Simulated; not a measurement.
# Calculated records

```xyz
6
Lattice="3.593 0.000 0.000 -1.796 3.111 0.000 0.000 0.000 47.287" Properties=species:S:1:pos:R:3 subject="The 1T-GeSe2 bilayer (AA) under a gate" method="plane-wave DFT, PBE-D3(BJ), built-in PAW (and 1 further level or step)" program="unnamed code" settings_of_one_run="cutoff 420 eV, 36×36×1 k-mesh, Fermi-Dirac occupations, smearing width 0.05 eV, 2 layers, stack 1T-GeSe2 bilayer (AA), gates one, above, added electrons 0, PAW set soft 2, distance from the layer to a gate 6 Å" cost="9 runs, 29 min in all on 4 threads of Arm Neoverse V2, shared host (the runs of this entry)" notes="The program’s warnings: xc potential rough in thin density. Spin-orbit coupling is left out." gap_with_uncharged_gates="none" gate_voltage_at_15x1e13_holes_per_cm2="-13.70 V" gate_voltage_at_15x1e13_electrons_per_cm2="+12.48 V" total_capacitance_near_11p5x1e13_holes_per_cm2="1.74 µF/cm²"
Se    1.796    1.037   19.150
Ge    0.000    0.000   20.669
Se    0.000    2.074   22.189
Se    1.796    1.037   25.098
Ge    0.000    0.000   26.619
Se    0.000    2.074   28.137
```

[Logs are printed without paths, hosts, clocks, repeated set-up lines and the standing remarks that a program may print on its own settings, such as how far it seeks lower states.]

[Hosts, paths, dates, database ids (printed as entryN), source tags and the programs' standing remarks are cut or masked in the printed files.]

[Maps of the electrostatic potential energy from the program leave out the sawtooth potential of an applied field or a dipole correction, so their vacuum need not be flat; planar profiles and work functions include it.]
